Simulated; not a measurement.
# AlH3 (model cell, started as ReO3 type): following an unstable mode, part 2 of 2

Wanted: the energy along a soft mode of AlH3 (model cell, started as ReO3 type) and the structure at the end.

DFT PBEsol, scalar-relativistic, plane waves, PAW.

So far. Step 5 (Energy along the mode, all amplitudes (two of the runs …): The lowest of the steps tried is at 0.45 Å, 7.04 meV/atom below the parent; the bottom of the well need not coincide with a step. Step 7 (The new phase in its own primitive cell): The largest force component left is 0.62 meV/Å and the pressure is -0.003 GPa, within the tolerances set. The cell now holds 8.67 Å³/atom. The relaxed cell has a, b, c = 4.801, 6.452, 4.479 Å (conventional setting).

The structure was built from a prototype and need not be the compound's stable phase.

## Step 8: Modes of the new phase, k-mesh 8×8×8

A relaxed structure may still be a saddle point, so its zone-centre modes are computed. The response to a homogeneous field gives the Born charges and the dielectric tensor, and its change with displacement the Raman tensors.

Contents of input.yaml:

```yaml
crystal:
  lattice:
    - [-2.4006196416, 3.2261957219, 2.2395709014]
    - [2.4006196416, -3.2261957219, 2.2395709014]
    - [2.4006196416, 3.2261957219, -2.2395709014]
  atoms:
    - { symbol: Al, position: [0.0, 0.0, 0.0] }
    - { symbol: Al, position: [0.5, 0.0, 0.5] }
    - { symbol: H, position: [0.1767628966, 0.0, 0.6767628966] }
    - { symbol: H, position: [0.8232371034, 0.0, 0.3232371034] }
    - { symbol: H, position: [0.1767628966, 0.5, 0.1767628966] }
    - { symbol: H, position: [0.8232371034, 0.5, 0.8232371034] }
    - { symbol: H, position: [0.6061239475, 0.8561239475, 0.75] }
    - { symbol: H, position: [0.3938760525, 0.1438760525, 0.25] }
kpoints:
  mp_grid: { grid: [8, 8, 8] }
hamiltonian:
  xc: pbesol
scf:
  occupations: { method: fixed }
output:
  eigenvalues: true
phonons:
  method: dfpt
  dielectric: true
  rigid_motions: translations
  raman: true
```

Launch:

```bash
$ dft run input.yaml --threads 4 --pin off --max-ram 7168MiB --backend cpu --events-out ev --progress --plain --runs-dir out
```

Wall time 1.9 min (4 threads of Arm Neoverse V2, shared host); peak memory 1.4 GiB; 7.5 min of CPU time.

This step gave:

| Quantity | Value |
| --- | --- |
| sum-rule residual before enforcement | 2.77e-5 eV/Å² |
| miss of the charge sum rule | 7.95e-4 e |
| estimated error of the dielectric tensor | 0.01454 |
| estimated error of the Born charges | 0.01102 e |
| point group | mmm |
| highest optical mode at the zone centre (no LO-TO term) | 2025 cm⁻¹ |
| lowest optical zone-centre mode | -329.4 cm⁻¹ |
| mean high-frequency dielectric constant | 4.606 |
| largest Born charge (third of the trace) | 2.677 e |
| top of the zone-centre spectrum with the field | 2025 cm⁻¹ |

Without the LO-TO term. Patterns of degenerate modes are one choice out of their space. The modes at Γ (shares of kinetic energy by element, %) (negative means imaginary):

```
mode  frequency (cm⁻¹)  symmetry  Al %  H %
   1            -329.4       B1g     0  100
   2               0.0  acoustic    90   10
   3               0.0  acoustic    90   10
   4               0.0  acoustic    90   10
   5             300.0       B2u    87   13
   6             306.0       B1u    92    8
   7             362.5        Au    91    9
   8             525.3       B3u     8   92
   9             554.5       B2g     0  100
  10             571.8       B1u     6   94
  11             606.8       B3u     0  100
  12             731.0        Ag     0  100
  13             756.9       B2u    21   79
  14             808.7        Au     9   91
  15             834.1       B3g     0  100
  16             892.3       B1u    10   90
  17             935.7       B2g     0  100
  18            1025.3        Ag     0  100
  19            1499.4       B3g     0  100
  20            1603.0       B1g     0  100
  21            1656.5       B2u     2   98
  22            1797.4       B3u     2   98
  23            1826.8       B1u     2   98
  24            2025.5       B3g     0  100
```

Displacements in mode 1 (-329.4 cm⁻¹), the largest set to 1:
```
Al1  0.00  0.00  0.00
Al2  0.00  0.00  0.00
H3   0.96  0.00  1.00
H4  -0.96  0.00 -1.00
H5   0.96  0.00 -1.00
H6  -0.96  0.00  1.00
H7   0.00  0.00  0.00
H8   0.00  0.00  0.00
```

Displacements in mode 17 (935.7 cm⁻¹), the largest set to 1:
```
Al1  0.00  0.00  0.00
Al2  0.00  0.00  0.00
H3   0.00 -1.00  0.00
H4   0.00  1.00  0.00
H5   0.00  1.00  0.00
H6   0.00 -1.00  0.00
H7  -0.82  0.00  0.00
H8   0.82  0.00  0.00
```

Optical modes at the zone centre, without and with the macroscopic field of the longitudinal modes; each column is sorted by frequency, so a row need not hold one and the same mode. Modes with and without the field, by row:

```
rank among optical modes  no field (cm⁻¹)  q along (1, 0, 0) (cm⁻¹)  q along (0, 1, 0) (cm⁻¹)  q along (0, 0, 1) (cm⁻¹)
                       1           -329.4                    -329.4                    -329.4                    -329.4
                       2              300                       300                       306                       300
                       3              306                       306                     350.3                     328.4
                       4            362.5                     362.5                     362.5                     362.5
                       5            525.3                     554.5                     525.3                     525.3
                       6            554.5                     571.8                     554.5                     554.5
                       7            571.8                       606                     571.8                     606.8
                       8            606.8                       731                     606.8                     672.3
                       9              731                     756.9                       731                       731
                      10            756.9                     786.8                     808.7                     756.9
                      11            808.7                     808.7                     834.1                     808.7
                      12            834.1                     834.1                     892.3                     834.1
                      13            892.3                     892.3                     935.7                     935.7
                      14            935.7                     935.7                     946.3                      1003
                      15             1025                      1025                      1025                      1025
                      16             1499                      1499                      1499                      1499
                      17             1603                      1603                      1603                      1603
                      18             1656                      1656                      1797                      1656
                      19             1797                      1827                      1817                      1797
                      20             1827                      1981                      1827                      1982
                      21             2026                      2026                      2026                      2026
```

Born charge (rows field, columns displacement) (e), principal values of the symmetric part by kind of site:

```
atom  atoms with these values    low  middle   high   mean
 Al1                        2   2.57    2.67   2.79   2.68
  H3                        4  -1.48   -0.62  -0.58  -0.89
  H7                        2  -1.43   -0.64  -0.62  -0.90
```

In full for Al1:

```
 2.79  0.00  0.00
 0.00  2.66  0.47
 0.00 -0.52  2.57
```

High-frequency dielectric tensor:

```
4.67 0.00 0.00
0.00 4.74 0.00
0.00 0.00 4.41
```

Transverse modes; imaginary modes are left out. Lines of the infrared spectrum (strongest = 100):

```
position (cm⁻¹)  label  relative intensity
            300    B2u                  11
            306    B1u                 5.2
            362     Au                 0.0
            525    B3u                  68
            554    B2g                 0.0
            572    B1u                  31
            607    B3u                 0.5
            731     Ag                 0.0
            757    B2u                  63
            809     Au                 0.0
            834    B3g                 0.0
            892    B1u                  29
            936    B2g                 0.0
           1025     Ag                 0.0
           1499    B3g                 0.0
           1603    B1g                 0.0
           1656    B2u                  78
           1797    B3u                 100
           1827    B1u                  79
           2026    B3g                 0.0
```

Activity x (w_L - w)^4 (n + 1)/w, 532 nm, 300 K; imaginary modes are left out; the tensors are static ones, while 532 nm light lies above the computed direct gap, where resonance would change the heights; modes without the macroscopic field alone. Lines of the Raman spectrum (strongest = 100):

```
position (cm⁻¹)  label  relative intensity
            300    B2u                 0.0
            306    B1u                 0.0
            362     Au                 0.0
            525    B3u                 0.0
            554    B2g                  10
            572    B1u                 0.0
            607    B3u                 0.0
            731     Ag                 100
            757    B2u                 0.0
            809     Au                 0.0
            834    B3g                 0.1
            892    B1u                 0.0
            936    B2g                 0.6
           1025     Ag                 0.4
           1499    B3g                 4.6
           1603    B1g                 2.3
           1656    B2u                 0.0
           1797    B3u                 0.0
           1827    B1u                 0.0
           2026    B3g                 0.2
```

Before it was imposed, the acoustic sum rule was missed by 2.8e-5 eV/Å² and the charge sum rule by 7.9e-4 e. Small misses are needed for a sound result but don't prove that mesh and cutoff are converged. The lowest optical mode is imaginary, 329.4i cm⁻¹, so the energy falls along it.

## Step 9: What came out

| Property | Result |
| --- | --- |
| unstable mode of the parent | q = (-0.5, -0.5, -0.5), 315i cm⁻¹ |
| depth at the lowest point sampled | 7.04 meV/atom |
| largest atomic shift at that point | 0.45 Å |
| space group reached (within 0.01 Å) | Imma |
| energy gained over the parent (first relaxation, on the mesh of the frozen mode) | 23.8 meV/atom |
| volume per atom, phase reached | 8.67 Å³ |
| gap on the k-mesh, phase reached | 0.817 eV |
| lowest optical zone-centre mode, phase reached | -329 cm⁻¹ |
| highest optical mode at the zone centre (no LO-TO term), phase reached | 2025 cm⁻¹ |

**Reading.** Along this mode the structure falls into Imma, 23.8 meV/atom below the parent. At the parent's cell the well is 7.036 meV/atom deep on the steps tried, with its lowest point at a shift of 0.45 Å. Relaxing atoms and cell changes the gain by +16.78 meV/atom against the lowest step (energies at zero smearing). Most of the total comes from this relaxation. The new phase still has an imaginary mode at the zone centre of its cell, so it is a saddle point on the way to a lower structure. Of the 4 patterns followed to their end from this parent, this one ends 16.4 meV/atom above the lowest, R-3c. Each path keeps the symmetry of its pattern, so a lower phase may lie along a pattern not tried. The starting cell was built on a prototype and not taken from a measurement, so the phase need not exist.

[Logs are printed without paths, hosts, clocks, repeated set-up lines and the standing remarks that a program may print on its own settings, such as how far it seeks lower states.]

[Hosts, paths, dates, database ids (printed as entryN), source tags and the programs' standing remarks are cut or masked in the printed files.]
